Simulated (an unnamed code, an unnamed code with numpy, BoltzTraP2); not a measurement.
# KLiBr2 (invented, CuAu-ordered zincblende type): deformation potentials from strained cells, part 2 of 2

Aim: how do the band edges of KLiBr2 (invented, CuAu-ordered zincblende type) move and split under small strains? The cell was relaxed beforehand at this level; its volume lies 0.3 % over that of the starting entry.

unnamed code; DFT PBE, scalar-relativistic, plane waves, PAW.

So far. Step 5 (Strained cell: uniform, -0.5 %): The pressure is 0.21 GPa.

## (9) Strained cell: along z, -0.5 %

The opposite sign, so that central differences cancel the even orders.

The cell differs from the one that the last finished run ended in (c 6.933 → 6.864 Å).

File input.yaml:

```yaml
crystal:
  lattice:
    - [4.5976434986, 0.0, 0.0]
    - [0.0, 4.5976434986, 0.0]
    - [0.0, 0.0, 6.8636715051]
  atoms:
    - { symbol: Li, position: [0.0, 0.0, 0.0] }
    - { symbol: K, position: [0.5, 0.5, 0.5] }
    - { symbol: Br, position: [0.0, 0.5, 0.184871845] }
    - { symbol: Br, position: [0.5, 0.0, 0.815128155] }
kpoints:
  mp_grid: { grid: [4, 4, 4] }
hamiltonian:
  xc: pbe
scf:
  occupations: { method: gaussian, width: 0.01 }
  n_extra_bands: 8
output:
  forces: true
  stress: true
  eigenvalues: true
  eigenstates: { kpoints: [[0.0, 0.0, 0.0], [0.0, 0.0, 0.5]] }
  write_potential: true
  volumetric_format: npy
relax:
  adjacent_minimum: "off"
  f_tol: 0.002
  max_steps: 30
```

Run with:

```bash
$ dft run input.yaml --threads 2 --pin off --max-ram 5120MiB --backend cpu --events-out ev --progress --plain --runs-dir out
```

Numbers of over 12 decimals in the logs are rounded to 6 here.

The log of the run:

```text
[...]
Crystal: 4 atoms, lattice volume = 145.087 Å³
Basis set: ecut = 420 eV, 2839 PW (Γ), exchange–correlation on 64×64×96 points (8 copies of the dense FFT grid, shifted against one another)
Bands: 21, of which v1, the nominal top of the filled ones, is band 13 counted from 1 (12 counted from 0)
Symmetry: 8 space group operations
[...]
k-point 17: bands = [... 9 lower, -1.0689, -0.8362, -0.8362, -0.5638, 6.1838, 6.1838, 6.3961, 8.5403, ... 4 higher]
--- Relaxed structure (2 steps of the walk, 2 accepted, 0 SCFs on fresh bases) ---
  F+E_penalty+E_count = -7315.17115255 eV   max|allowed force component| = 4.437e-4 eV/Å
  atoms:
    - { symbol: Li, position: [0, 0.0, 0.0] }
    - { symbol: K, position: [0.5, 0.5, 0.5] }
    - { symbol: Br, position: [0, 0.5, 0.184396] }
    - { symbol: Br, position: [0.5, 0.0, 0.815604] }
[key lines of the parts left out:]
SCF converged after 4 iterations
Free energy (F): -7315.171153 eV
Fermi energy:    1.804749 eV
P = ⅓ Tr σ = 0.0728 GPa (0.728 kbar)
```

Wall time 6.7 s (2 threads of AMD EPYC 7R43, shared host); peak memory 0.41 GiB.

From the run's Fermi level; bands 1 to 13 are filled. Levels at the listed points:

```
k1  k2   k3  band 11 (eV)  band 12 (eV)  band 13 (eV)  band 14 (eV)  band 15 (eV)  band 16 (eV)
 0   0    0        -2.276        -2.087        -2.087         2.054         3.513         5.144
 0   0  0.5        -2.639        -2.054        -2.054         3.151         3.677          4.77
```

## (10) Deformation potentials

Levels of different cells share no zero. Differences between bands need none; single edges are taken against the potential at the nuclei and a deep semicore band.

This step: DFT PBE, scalar-relativistic, plane waves, PAW (unnamed code with numpy post-processing).

This step gave:

| Quantity | Value |
| --- | --- |
| modulus for uniform scaling (Voigt) | 13.3 GPa |
| conduction volume potential | 1.576 eV, from the deepest semicore band |
| valence volume potential | 2.863 eV, from the deepest semicore band |
| longitudinal constants | 18.4, 18.4, 18 GPa, along x, y and z of the run's Cartesian frame, ions relaxed |
| effective acoustic potentials | 1.57, 2.99 eV, electrons and holes, as the scattering model takes them: the volume part, with a shear part where a uniaxial potential or b and d were obtained; below cubic symmetry the r.m.s. over the strain directions that were run, each counted once |
| bulk modulus | 12.9 GPa |
| volume deformation potential of the gap | -1.287 eV, dE_gap/dlnV |
| pressure coefficient of the gap | 77 meV/GPa |

Central differences at +-0.005; hydro per unit volume strain; mean over a degenerate set; potential at the nuclei: smooth potential under a Gaussian of 0.2 Å, mean over atoms; neither reference gives absolute potentials. Deformation, by row:

```
strain        band  point  kx (Å⁻¹)  ky (Å⁻¹)  kz (Å⁻¹)  dE/d(strain), from the electrostatic potential at the nuclei (eV)  the same from the deepest semicore band (eV)  lowest branch less the mean (eV)  highest branch less the mean (eV)
 hydro  conduction      Γ         0         0         0                                                             -0.338                                         1.576                                 -                                  -
 hydro     valence      Z         0         0    -0.455                                                              0.949                                         2.863                                 0                                  0
    xx  conduction      Γ         0         0         0                                                             -0.171                                         2.185                                 -                                  -
    xx     valence      Z         0         0    -0.455                                                              0.729                                         3.085                            -1.551                              1.551
    zz  conduction      Γ         0         0         0                                                             -0.652                                         0.425                                 -                                  -
    zz     valence      Z         0         0    -0.455                                                              1.367                                         2.444                                 0                                  0
```

One per cent more volume, by uniform scaling, moves the gap of 4.10 eV by -13 meV.

## (11) What came out

| Item | Value |
| --- | --- |
| modulus for uniform scaling (Voigt) | 13.3 GPa |
| conduction volume potential | 1.576 eV, from the deepest semicore band |
| valence volume potential | 2.863 eV, from the deepest semicore band |
| longitudinal constants | 18.4, 18.4, 18 GPa, along x, y and z of the run's Cartesian frame, ions relaxed |
| effective acoustic potentials | 1.57, 2.99 eV, electrons and holes, as the scattering model takes them: the volume part, with a shear part where a uniaxial potential or b and d were obtained; below cubic symmetry the r.m.s. over the strain directions that were run, each counted once |
| bulk modulus | 12.9 GPa |
| volume deformation potential of the gap | -1.287 eV, dE_gap/dlnV |
| pressure coefficient of the gap | 77 meV/GPa |

**Reading.** The gap changes by -1.29 eV per unit of uniform volume strain, and by 77 meV per GPa of hydrostatic pressure. Uniform shrinking of the cell opens the gap. Pressure strains the axes unevenly, so the pressure coefficient follows from the strain along each axis and is not the volume potential over the bulk modulus. Differences between bands need no reference. Shifts of a single edge depend on the reference, and neither one used here is absolute. Spin–orbit coupling is left out, which can shift and split bands of the heavier elements. The structure was built on a prototype and is not known to exist; its stability against other structures was not tested. Below cubic symmetry pressure strains the axes unequally, so the pressure coefficient is built from the potentials along the axes and differs from −a/B.

[Launcher and loader lines and one remark on files are left out of these logs.]

[Logs are printed without paths, hosts, clocks, repeated set-up lines and the standing remarks that a program may print on its own settings, such as how far it seeks lower states.]

[Hosts, paths, dates, database ids (printed as entryN), source tags and the programs' standing remarks are cut or masked in the printed files.]
